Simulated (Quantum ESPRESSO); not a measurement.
# 1T-HfS2, 1 layer, stepped through biaxial strain, part 2 of 6

What law, if any, do the results for 1T-HfS2, 1 layer follow against biaxial strain?

Quantum ESPRESSO 7.5; plane-wave DFT, PBE, GBRV ultrasoft pseudopotentials.

So far. Step 2 (Relaxing cell and ions of the reference):  The last row is no step: it is a fresh SCF in the final cell with a new plane-wave basis, +0 meV from the row before.

### 3. Relaxing the ions, -4 %

m0.relax.in

```
&control
  prefix = 'm0.relax'
  outdir = './out'
  pseudo_dir = './pseudo'
  nstep = 40
  forc_conv_thr = 0.0003
  calculation = 'relax'
  tstress = .true.
/
&system
  ibrav = 0
  nat = 3
  ntyp = 2
  ecutwfc = 50
  ecutrho = 250
  occupations = 'smearing'
  smearing = 'fd'
  degauss = 0.002
/
&electrons
  conv_thr = 1e-09
  mixing_beta = 0.4
  electron_maxstep = 120
  mixing_mode = 'plain'
/
&ions
/
ATOMIC_SPECIES
  S   32.0600  s_pbe_v1.4.uspp.F.UPF
  Hf  178.4900  hf_pbe_v1.uspp.F.UPF
CELL_PARAMETERS angstrom
  3.50763040320000 0.00000000000000 0.00000000000000
  -1.75381520160000 3.03769703616000 0.00000000000000
  0.00000000000000 0.00000000000000 18.21215919100000
ATOMIC_POSITIONS crystal
  S   0.666666666700 0.333333333300 0.420761194600
  Hf  0.000000000000 0.000000000000 0.500000000000
  S   0.333333333300 0.666666666700 0.579238805400
K_POINTS automatic
  12 12 1 0 0 0
```

Command:

```
$ OMP_NUM_THREADS=1 mpirun -n 4 pw.x -nk 4 -in m0.relax.in > m0.relax.out
```

Output:

```text
[banner, memory and clock lines left out]
Program PWSCF v.7.5 starts
[citation notice left out]

[...]
Message from routine setup:
[...]
bravais-lattice index     =            0
     lattice parameter (alat)  =       6.6285  a.u.
     unit-cell volume          =    1309.5326 (a.u.)^3
     number of atoms/cell      =            3
     number of atomic types    =            2
     number of electrons       =        24.00
     number of Kohn-Sham states=           16
     kinetic-energy cutoff     =      50.0000  Ry
     charge density cutoff     =     250.0000  Ry
     scf convergence threshold =      1.0E-09
     mixing beta               =       0.4000
     number of iterations used =            8  plain     mixing
     energy convergence thresh.=      1.0E-04
     force convergence thresh. =      3.0E-04
     Exchange-correlation= SLA  PW   PBE  PBE
                           (   1   4   3   4   0   0   0)
     nstep                     =           40

[...]
PseudoPot. # 1 for S  read from file:
     ./pseudo/s_pbe_v1.4.uspp.F.UPF
     Pseudo is Ultrasoft + core correction, Zval =  6.0
     Generated by new atomic code, or converted to UPF format
     Using radial grid of  907 points,  6 beta functions with:
                l(1) =   0
                l(2) =   0
                l(3) =   1
                l(4) =   1
                l(5) =   2
                l(6) =   2
     Q(r) pseudized with  8 coefficients,  rinner =    1.300   1.300   1.300
                                                       1.300   1.300

     PseudoPot. # 2 for Hf read from file:
     ./pseudo/hf_pbe_v1.uspp.F.UPF
     Pseudo is Ultrasoft + core correction, Zval = 12.0
     Generated by new atomic code, or converted to UPF format
     Using radial grid of  921 points,  8 beta functions with:
                l(1) =   0
                l(2) =   0
                l(3) =   0
                l(4) =   1
                l(5) =   1
                l(6) =   2
                l(7) =   2
                l(8) =   3
     Q(r) pseudized with  6 coefficients,  rinner =    1.200   1.200   1.200
                                                       1.200   1.200   1.200
                                                       1.200

     atomic species   valence    mass     pseudopotential
     S                 6.00    32.06000     S ( 1.00)
     Hf               12.00   178.49000     Hf( 1.00)

     12 Sym. Ops., with inversion, found

[...]
number of k points=    19  Fermi-Dirac smearing, width (Ry)=  0.0020
[...]
Dense  grid:    87485 G-vectors     FFT dimensions: (  36,  36, 180)

     Smooth grid:    62345 G-vectors     FFT dimensions: (  30,  30, 160)

     Check: negative core charge=   -0.000006

     Initial potential from superposition of free atoms

     starting charge      21.9999, renormalised to      24.0000

     negative rho (up, down):  1.191E-01 0.000E+00
     Starting wfcs are   21 randomized atomic wfcs

     per-process dynamical memory:    73.5 Mb

     Self-consistent Calculation

     iteration #  1     ecut=    50.00 Ry     beta= 0.40
     Davidson diagonalization with overlap
     ethr =  1.00E-02,  avg # of iterations =  4.4

     negative rho (up, down):  1.154E-01 0.000E+00

     total energy              =    -207.43345817 Ry
     estimated scf accuracy    <       1.00296509 Ry

     iteration #  2     ecut=    50.00 Ry     beta= 0.40
[...]
negative rho (up, down):  1.149E-01 0.000E+00

[...]
total energy              =    -207.46220860 Ry
     estimated scf accuracy    <       0.18502847 Ry

     iteration #  3     ecut=    50.00 Ry     beta= 0.40
[...]
negative rho (up, down):  1.156E-01 0.000E+00

[...]
total energy              =    -207.49259036 Ry
     estimated scf accuracy    <       0.02387864 Ry

     iteration #  4     ecut=    50.00 Ry     beta= 0.40
[...]
negative rho (up, down):  1.168E-01 0.000E+00

[...]
total energy              =    -207.49749953 Ry
     estimated scf accuracy    <       0.00575143 Ry

     iteration #  5     ecut=    50.00 Ry     beta= 0.40
[...]
negative rho (up, down):  1.169E-01 0.000E+00

[...]
total energy              =    -207.49814508 Ry
     estimated scf accuracy    <       0.00206140 Ry

     iteration #  6     ecut=    50.00 Ry     beta= 0.40
[...]
negative rho (up, down):  1.172E-01 0.000E+00

[...]
total energy              =    -207.49864314 Ry
     estimated scf accuracy    <       0.00087968 Ry

[...]
iteration #  9     ecut=    50.00 Ry     beta= 0.40
[...]
negative rho (up, down):  1.172E-01 0.000E+00

[...]
total energy              =    -207.49880496 Ry
     estimated scf accuracy    <       0.00000043 Ry

     iteration # 10     ecut=    50.00 Ry     beta= 0.40
[...]
negative rho (up, down):  1.172E-01 0.000E+00

[...]
total energy              =    -207.49880513 Ry
     estimated scf accuracy    <       0.00000010 Ry

     iteration # 11     ecut=    50.00 Ry     beta= 0.40
[...]
negative rho (up, down):  1.172E-01 0.000E+00

[...]
total energy              =    -207.49880515 Ry
     estimated scf accuracy    <          4.6E-09 Ry

     iteration # 12     ecut=    50.00 Ry     beta= 0.40
[...]
negative rho (up, down):  1.172E-01 0.000E+00

[...]
End of self-consistent calculation

          k = 0.0000 0.0000 0.0000 (  7883 PWs)   bands (ev):

   -63.2156 -31.9635 -31.8139 -31.8139 -14.8488 -13.2758  -6.0764  -4.3316
    -4.3316  -2.7300  -1.5210  -1.5210   0.5246   0.5246   1.1971   3.5793

          k = 0.0000 0.0962 0.0000 (  7851 PWs)   bands (ev):

   -63.2149 -31.9594 -31.8339 -31.8183 -14.7539 -13.2818  -5.9722  -4.5656
    -4.2845  -2.5088  -2.0961  -1.7554   0.5454   0.8186   1.3581   3.7317

[...]
the Fermi energy is    -1.0261 ev

!    total energy              =    -207.49880515 Ry
     estimated scf accuracy    <          5.5E-11 Ry
     smearing contrib. (-TS)   =      -0.00000000 Ry
     internal energy E=F+TS    =    -207.49880515 Ry

     The total energy is F=E-TS. E is the sum of the following terms:
     one-electron contribution =    -686.27933727 Ry
     hartree contribution      =     343.30229335 Ry
     xc contribution           =     -92.80497971 Ry
     ewald contribution        =     228.28321848 Ry

     convergence has been achieved in  12 iterations

     negative rho (up, down):  1.172E-01 0.000E+00

     Forces acting on atoms (cartesian axes, Ry/au):

     atom    1 type  1   force =    -0.00000000   -0.00000000   -0.03498089
     atom    2 type  2   force =     0.00000000    0.00000000    0.00000000
     atom    3 type  1   force =     0.00000000   -0.00000000    0.03498089

     Total force =     0.049470     Total SCF correction =     0.000004

     Computing stress (Cartesian axis) and pressure

     negative rho (up, down):  1.172E-01 0.000E+00
          total   stress  (Ry/bohr**3)                   (kbar)     P=       31.70
   0.00024882  -0.00000000   0.00000000           36.60       -0.00        0.00
   0.00000000   0.00024882   0.00000000            0.00       36.60        0.00
   0.00000000   0.00000000   0.00014879            0.00        0.00       21.89

     BFGS Geometry Optimization
     Energy error            =      2.4E-03 Ry
     Gradient error          =      3.5E-02 Ry/Bohr

     number of scf cycles    =   1
     number of bfgs steps    =   0

     energy             new  =    -207.4988051539 Ry

     new trust radius        =       0.0349808918 bohr
     new conv_thr            =       0.0000000010 Ry

ATOMIC_POSITIONS (crystal)
S                0.6666666667        0.3333333333        0.4197447808
Hf               0.0000000000        0.0000000000        0.5000000000
S                0.3333333333        0.6666666667        0.5802552192

[...]
NEW-OLD atomic charge density approx. for the potential

     Check: negative core charge=   -0.000006

     negative rho (up, down):  1.172E-01 0.000E+00

     per-process dynamical memory:    80.6 Mb

[...]
!    total energy              =    -207.50089447 Ry
[...]
Total force =     0.035034     Total SCF correction =     0.000090
[...]
number of bfgs steps    =   1
[...]
energy             new  =    -207.5008944727 Ry
[...]
new trust radius        =       0.0384789810 bohr
[...]
!    total energy              =    -207.50237788 Ry
[...]
Total force =     0.019522     Total SCF correction =     0.000005
[...]
number of bfgs steps    =   2
[...]
energy             new  =    -207.5023778842 Ry
[...]
new trust radius        =       0.0484269033 bohr
[...]
!    total energy              =    -207.50305891 Ry
[...]
Total force =     0.000445     Total SCF correction =     0.000001
[...]
number of bfgs steps    =   3
[...]
energy             new  =    -207.5030589148 Ry
[...]
new trust radius        =       0.0011304500 bohr
[...]
Self-consistent Calculation

     iteration #  1     ecut=    50.00 Ry     beta= 0.40
     Davidson diagonalization with overlap
     ethr =  1.00E-06,  avg # of iterations =  2.0

     Threshold (ethr) on eigenvalues was too large:
     Diagonalizing with lowered threshold

     Davidson diagonalization with overlap
     ethr =  5.07E-10,  avg # of iterations =  5.1

     negative rho (up, down):  1.174E-01 0.000E+00

     total energy              =    -207.50305919 Ry
     estimated scf accuracy    <       0.00000027 Ry

[...]
iteration #  7     ecut=    50.00 Ry     beta= 0.40
[...]
negative rho (up, down):  1.174E-01 0.000E+00

[...]
End of self-consistent calculation

          k = 0.0000 0.0000 0.0000 (  7883 PWs)   bands (ev):

   -63.3527 -32.0500 -31.9197 -31.9197 -14.6706 -13.2908  -6.0446  -4.0133
    -4.0133  -2.7918  -1.4495  -1.4495   0.5791   0.5791   0.9600   3.5627

          k = 0.0000 0.0962 0.0000 (  7851 PWs)   bands (ev):

   -63.3519 -32.0463 -31.9385 -31.9239 -14.5805 -13.2888  -5.9391  -4.2882
    -3.9725  -2.5599  -2.0199  -1.6714   0.5616   0.8510   1.1378   3.6460

[...]
the Fermi energy is    -1.0525 ev

!    total energy              =    -207.50305928 Ry
     estimated scf accuracy    <          9.3E-12 Ry
     smearing contrib. (-TS)   =      -0.00000000 Ry
     internal energy E=F+TS    =    -207.50305928 Ry

     The total energy is F=E-TS. E is the sum of the following terms:
     one-electron contribution =    -674.06652044 Ry
     hartree contribution      =     337.16119003 Ry
     xc contribution           =     -92.71909301 Ry
     ewald contribution        =     222.12136414 Ry

     convergence has been achieved in   7 iterations

     negative rho (up, down):  1.174E-01 0.000E+00

     Forces acting on atoms (cartesian axes, Ry/au):

     atom    1 type  1   force =     0.00000000    0.00000000   -0.00000620
     atom    2 type  2   force =     0.00000000    0.00000000    0.00000000
     atom    3 type  1   force =     0.00000000    0.00000000    0.00000620

     Total force =     0.000009     Total SCF correction =     0.000007
     SCF correction compared to forces is large: reduce conv_thr to get better values

     Computing stress (Cartesian axis) and pressure

     negative rho (up, down):  1.174E-01 0.000E+00
          total   stress  (Ry/bohr**3)                   (kbar)     P=       16.53
   0.00016704   0.00000000   0.00000000           24.57        0.00        0.00
   0.00000000   0.00016704   0.00000000            0.00       24.57        0.00
   0.00000000   0.00000000   0.00000305            0.00        0.00        0.45

     Energy error            =      3.7E-07 Ry
     Gradient error          =      6.2E-06 Ry/Bohr

     bfgs converged in   5 scf cycles and   4 bfgs steps
     (criteria: energy <  1.0E-04 Ry, force <  3.0E-04 Ry/Bohr)

     End of BFGS Geometry Optimization

     Final energy             =    -207.5030592823 Ry

     File ./out/m0.relax.bfgs deleted, as requested
Begin final coordinates

ATOMIC_POSITIONS (crystal)
S                0.6666666667        0.3333333333        0.4171867742
Hf               0.0000000000       -0.0000000000        0.5000000000
S                0.3333333333        0.6666666667        0.5828132258
End final coordinates

[...]
```

Wall time 82 s (4 MPI ranks of Intel Xeon Platinum 8375C at 2.90GHz (Ice Lake), shared host); peak memory 0.97 GiB; 5.5 min of CPU time.

Relaxation path:

| step | energy less that of the first step (eV) | largest force (eV/Å) |
| --- | --- | --- |
| 1 | 0.0000 | 0.8994 |
| 2 | -0.0284 | 0.6369 |
| 3 | -0.0486 | 0.3549 |
| 4 | -0.0579 | 0.0081 |
| 5 | -0.0579 | 0.0002 |

The atoms that moved most (Å):

```csv
atom,dx,dy,dz,length
S1,0.000,0.000,-0.065,0.065
S3,0.000,0.000,0.065,0.065
```

The relaxed structure:

```xyz
3
Lattice="3.5076 0.0000 0.0000 -1.7538 3.0377 0.0000 0.0000 0.0000 18.2122" Properties=species:S:1:pos:R:3
S     1.7538    1.0126    7.5979
Hf    0.0000    0.0000    9.1061
S     0.0000    2.0251   10.6143
```

The relaxation lowers the energy by 19 meV an atom.

Numbers from this step:

* free energy: -2823.2229 eV
* Fermi energy: -1.052 eV

### 4. SCF with pw.x, -4 %

The self-consistent run of this member.

m0.scf.in

```
&control
  prefix = 'm0.scf'
  outdir = './out'
  pseudo_dir = './pseudo'
  calculation = 'scf'
  tprnfor = .true.
/
&system
  ibrav = 0
  nat = 3
  ntyp = 2
  ecutwfc = 40
  ecutrho = 200
  occupations = 'smearing'
  smearing = 'fd'
  degauss = 0.002
  nbnd = 16
/
&electrons
  conv_thr = 1e-09
  mixing_beta = 0.4
  electron_maxstep = 120
  mixing_mode = 'plain'
/
ATOMIC_SPECIES
  S   32.0600  s_pbe_v1.4.uspp.F.UPF
  Hf  178.4900  hf_pbe_v1.uspp.F.UPF
CELL_PARAMETERS angstrom
  3.50763040320000 0.00000000000000 0.00000000000000
  -1.75381520160000 3.03769703616000 0.00000000000000
  0.00000000000000 0.00000000000000 18.21215919100000
ATOMIC_POSITIONS crystal
  S   0.666666666700 0.333333333300 0.417186774200
  Hf  0.000000000000 0.000000000000 0.500000000000
  S   0.333333333300 0.666666666700 0.582813225800
K_POINTS automatic
  12 12 1 0 0 0
```

Command:

```
$ OMP_NUM_THREADS=1 mpirun -n 4 pw.x -nk 4 -in m0.scf.in > m0.scf.out
```

Output:

```text
[banner, memory and clock lines left out]
Program PWSCF v.7.5 starts
[citation notice left out]

[...]
Message from routine setup:
[...]
bravais-lattice index     =            0
     lattice parameter (alat)  =       6.6285  a.u.
     unit-cell volume          =    1309.5326 (a.u.)^3
     number of atoms/cell      =            3
     number of atomic types    =            2
     number of electrons       =        24.00
     number of Kohn-Sham states=           16
     kinetic-energy cutoff     =      40.0000  Ry
     charge density cutoff     =     200.0000  Ry
     scf convergence threshold =      1.0E-09
     mixing beta               =       0.4000
     number of iterations used =            8  plain     mixing
     Exchange-correlation= SLA  PW   PBE  PBE
                           (   1   4   3   4   0   0   0)

[...]
PseudoPot. # 1 for S  read from file:
     ./pseudo/s_pbe_v1.4.uspp.F.UPF
     Pseudo is Ultrasoft + core correction, Zval =  6.0
     Generated by new atomic code, or converted to UPF format
     Using radial grid of  907 points,  6 beta functions with:
                l(1) =   0
                l(2) =   0
                l(3) =   1
                l(4) =   1
                l(5) =   2
                l(6) =   2
     Q(r) pseudized with  8 coefficients,  rinner =    1.300   1.300   1.300
                                                       1.300   1.300

     PseudoPot. # 2 for Hf read from file:
     ./pseudo/hf_pbe_v1.uspp.F.UPF
     Pseudo is Ultrasoft + core correction, Zval = 12.0
     Generated by new atomic code, or converted to UPF format
     Using radial grid of  921 points,  8 beta functions with:
                l(1) =   0
                l(2) =   0
                l(3) =   0
                l(4) =   1
                l(5) =   1
                l(6) =   2
                l(7) =   2
                l(8) =   3
     Q(r) pseudized with  6 coefficients,  rinner =    1.200   1.200   1.200
                                                       1.200   1.200   1.200
                                                       1.200

     atomic species   valence    mass     pseudopotential
     S                 6.00    32.06000     S ( 1.00)
     Hf               12.00   178.49000     Hf( 1.00)

     12 Sym. Ops., with inversion, found

[...]
number of k points=    19  Fermi-Dirac smearing, width (Ry)=  0.0020
[...]
Dense  grid:    62345 G-vectors     FFT dimensions: (  30,  30, 160)

     Smooth grid:    44893 G-vectors     FFT dimensions: (  27,  27, 144)

     Check: negative core charge=   -0.000014

     Initial potential from superposition of free atoms

     starting charge      21.9999, renormalised to      24.0000

     negative rho (up, down):  1.112E-01 0.000E+00
     Starting wfcs are   21 randomized atomic wfcs

     per-process dynamical memory:    55.8 Mb

     Self-consistent Calculation

     iteration #  1     ecut=    40.00 Ry     beta= 0.40
     Davidson diagonalization with overlap
     ethr =  1.00E-02,  avg # of iterations =  4.2

     negative rho (up, down):  1.074E-01 0.000E+00

     total energy              =    -207.44639441 Ry
     estimated scf accuracy    <       0.99846984 Ry

     iteration #  2     ecut=    40.00 Ry     beta= 0.40
[...]
negative rho (up, down):  1.068E-01 0.000E+00

[...]
total energy              =    -207.46358084 Ry
     estimated scf accuracy    <       0.19349847 Ry

     iteration #  3     ecut=    40.00 Ry     beta= 0.40
[...]
negative rho (up, down):  1.074E-01 0.000E+00

[...]
total energy              =    -207.49512484 Ry
     estimated scf accuracy    <       0.03130827 Ry

     iteration #  4     ecut=    40.00 Ry     beta= 0.40
[...]
negative rho (up, down):  1.083E-01 0.000E+00

[...]
total energy              =    -207.50078290 Ry
     estimated scf accuracy    <       0.00656513 Ry

     iteration #  5     ecut=    40.00 Ry     beta= 0.40
[...]
negative rho (up, down):  1.083E-01 0.000E+00

[...]
total energy              =    -207.50149568 Ry
     estimated scf accuracy    <       0.00263288 Ry

     iteration #  6     ecut=    40.00 Ry     beta= 0.40
[...]
negative rho (up, down):  1.086E-01 0.000E+00

[...]
total energy              =    -207.50214377 Ry
     estimated scf accuracy    <       0.00105263 Ry

[...]
iteration #  9     ecut=    40.00 Ry     beta= 0.40
[...]
negative rho (up, down):  1.086E-01 0.000E+00

[...]
total energy              =    -207.50234786 Ry
     estimated scf accuracy    <       0.00000012 Ry

     iteration # 10     ecut=    40.00 Ry     beta= 0.40
[...]
negative rho (up, down):  1.086E-01 0.000E+00

[...]
total energy              =    -207.50234791 Ry
     estimated scf accuracy    <       0.00000006 Ry

     iteration # 11     ecut=    40.00 Ry     beta= 0.40
[...]
negative rho (up, down):  1.086E-01 0.000E+00

[...]
total energy              =    -207.50234792 Ry
     estimated scf accuracy    <          3.8E-09 Ry

     iteration # 12     ecut=    40.00 Ry     beta= 0.40
[...]
negative rho (up, down):  1.086E-01 0.000E+00

[...]
End of self-consistent calculation

          k = 0.0000 0.0000 0.0000 (  5649 PWs)   bands (ev):

   -63.3616 -32.0566 -31.9268 -31.9268 -14.6752 -13.2952  -6.0492  -4.0181
    -4.0181  -2.7980  -1.4542  -1.4542   0.5745   0.5745   0.9515   3.3738

          k = 0.0000 0.0962 0.0000 (  5639 PWs)   bands (ev):

   -63.3609 -32.0529 -31.9455 -31.9309 -14.5851 -13.2932  -5.9437  -4.2930
    -3.9773  -2.5659  -2.0246  -1.6762   0.5568   0.8464   1.1289   3.5207

[...]
the Fermi energy is    -1.0571 ev

!    total energy              =    -207.50234793 Ry
     estimated scf accuracy    <          1.6E-10 Ry
     smearing contrib. (-TS)   =      -0.00000000 Ry
     internal energy E=F+TS    =    -207.50234792 Ry

     The total energy is F=E-TS. E is the sum of the following terms:
     one-electron contribution =    -674.05114896 Ry
     hartree contribution      =     337.14936265 Ry
     xc contribution           =     -92.72192568 Ry
     ewald contribution        =     222.12136406 Ry

     convergence has been achieved in  12 iterations

     negative rho (up, down):  1.086E-01 0.000E+00

     Forces acting on atoms (cartesian axes, Ry/au):

     atom    1 type  1   force =    -0.00000000   -0.00000000   -0.00000624
     atom    2 type  2   force =     0.00000000   -0.00000000    0.00000000
     atom    3 type  1   force =    -0.00000000   -0.00000000    0.00000624

     Total force =     0.000009     Total SCF correction =     0.000000

[...]
```

The job ended after 16 s (4 MPI ranks; peak memory 0.57 GiB).

Numbers from this step:

| Item | Value |
| --- | --- |
| free energy | -2823.2133 eV |
| Fermi energy | -1.057 eV |
| valence top, on the run's zero | -1.454 eV |
| conduction bottom, on the run's zero | -0.6437 eV |
| gap by band count | 0.8105 eV |

(Part 2 of 6 ends here.)

[Logs are printed without paths, hosts, clocks, repeated set-up lines and the standing remarks that a program may print on its own settings, such as how far it seeks lower states.]

[Hosts, paths, dates, database ids (printed as entryN), source tags and the programs' standing remarks are cut or masked in the printed files.]

[Maps of the electrostatic potential energy from the unnamed code leave out the sawtooth potential of an applied field or a dipole correction, so their vacuum need not be flat; planar profiles and work functions include it.]
